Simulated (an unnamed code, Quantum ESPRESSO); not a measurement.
# Si3Os (Pm-3m): what goes wrong in a phonon run

Wanted: the program's answer to mistakes in the inputs for Si3Os (Pm-3m).

Calculated with Quantum ESPRESSO 7.5; DFT LDA, scalar-relativistic, plane waves, JTH PAW pseudopotentials.

This is a report of a sequence of runs, with most program output left out.

The structure was built from a prototype and need not be the compound's stable phase.

### Step 1. Set-up

It takes space group Pm-3m (No. 221, cubic). Conventional cell: a = 3.733 Å, b = 3.733 Å, c = 3.733 Å, α = 90.00°, β = 90.00°, γ = 90.00°. Nearest to Os lie 12 Si at 2.64 Å. Nearest to Si lie 4 Os at 2.64 Å and 8 Si at 2.64 Å. Farther neighbours are not listed.

As a file:

```
CELL_PARAMETERS angstrom
3.73252 0.00000 0.00000
0.00000 3.73252 0.00000
0.00000 0.00000 3.73252
ATOMIC_POSITIONS crystal
Os 0.00000 0.00000 0.00000
Si 0.00000 0.50000 0.50000
Si 0.50000 0.00000 0.50000
Si 0.50000 0.50000 0.00000
```

### Step 2. Self-consistent run for the response

Perturbation theory inherits every error of the wavefunctions, so the threshold is set near the limit of the arithmetic. Occupations are smeared.

File scf.in:

```
 &control
    calculation='scf',
    prefix='x',
    outdir='./tmp',
    pseudo_dir='./pseudo',
    tprnfor=.true.,
    tstress=.true.,
 /
 &system
    ibrav=1,
    celldm(1)=7.05344256,
    nat=4,
    ntyp=2,
    ecutwfc=40.0,
    ecutrho=200.0,
    occupations='smearing',
    smearing='mv',
    degauss=0.02,
 /
 &electrons
    conv_thr=1.0d-12,
    mixing_beta=0.7,
    electron_maxstep=100,
 /
ATOMIC_SPECIES
 Os    190.2300  Os.upf
 Si     28.0850  Si.upf
ATOMIC_POSITIONS crystal
 Os     0.000000000   0.000000000   0.000000000
 Si     0.000000000   0.500000000   0.500000000
 Si     0.500000000   0.000000000   0.500000000
 Si     0.500000000   0.500000000   0.000000000
K_POINTS automatic
 10 10 10 0 0 0
```

Command:

```sh
$ OMP_NUM_THREADS=1 mpirun -n 4 pw.x -nk 4 -in scf.in > scf.out
```

It took 7.2 s on 4 MPI ranks of Intel Xeon 6975P-C (Granite Rapids), shared host.

Numbers from this step:

* volume per atom: 13.00 Å³
* pressure: -0.02600 GPa
* gap on the k-mesh: 0 eV

The cell stands at -0.026 GPa, close enough for phonons.

### Step 3. Linear response at Γ

At q = 0 one unit cell holds all displacements; symmetry groups them into irreducible representations that are solved one by one. With smeared occupations no response to a homogeneous field can be asked.

File ph.in:

```
phonons
 &inputph
    prefix='x',
    outdir='./tmp',
    fildyn='g.dyn',
    tr2_ph=1.0d-18,
    alpha_mix(1)=0.4,
    nmix_ph=8,
 /
0.000000000000 0.000000000000 0.000000000000
```

Command:

```sh
$ OMP_NUM_THREADS=1 mpirun -n 4 ph.x -nk 4 -in ph.in > ph.out
```

Wall time 84 s (4 MPI ranks).

Read from the output:

* largest acoustic frequency at the zone centre before the sum rule: -3.58 cm⁻¹
* highest optical zone-centre mode (no LO-TO term): 298.5 cm⁻¹
* lowest optical zone-centre mode: -126.0 cm⁻¹

The acoustic modes at Γ come out as far as 3.6 cm⁻¹ from zero, where they should vanish, a small numerical error. The lowest optical mode is imaginary, 126i cm⁻¹, an instability at this level and on this k mesh.

### Step 4. Linear response at Γ: ldisp without a mesh

It starts from a fresh copy of the ground state of step 2.

Edit ph.in of step 3 so:

```diff
@@ -4,3 +4,3 @@
     outdir='./tmp',
-    fildyn='g.dyn',
+    fildyn='b.dyn',
     tr2_ph=1.0d-18,
@@ -8,2 +8,3 @@
     nmix_ph=8,
+    ldisp=.true.,
  /
```

Run time: 1.2 s. Hardware: 4 MPI ranks.

The program refused the input: “Error in routine phq_readin (1): nq1, nq2, and nq3 must be greater than 0”.

The fault: ldisp without a mesh.

ldisp needs nq1, nq2 and nq3.

### Step 5. What came out

| Item | Value |
| --- | --- |
| Ldisp without a mesh (ph.x) | refused: Error in routine phq_readin (1): nq1, nq2, and nq3 must be greater than 0 |

In words: An error message ends the chain for ldisp without a mesh.

[Host names and launcher messages were left out of these logs when they were recorded.]

[Logs are printed without paths, hosts, clocks, repeated set-up lines and the standing remarks that a program may print on its own settings, such as how far it seeks lower states.]

[Hosts, paths, dates, database ids (printed as entryN), source tags and the programs' standing remarks are cut or masked in the printed files.]
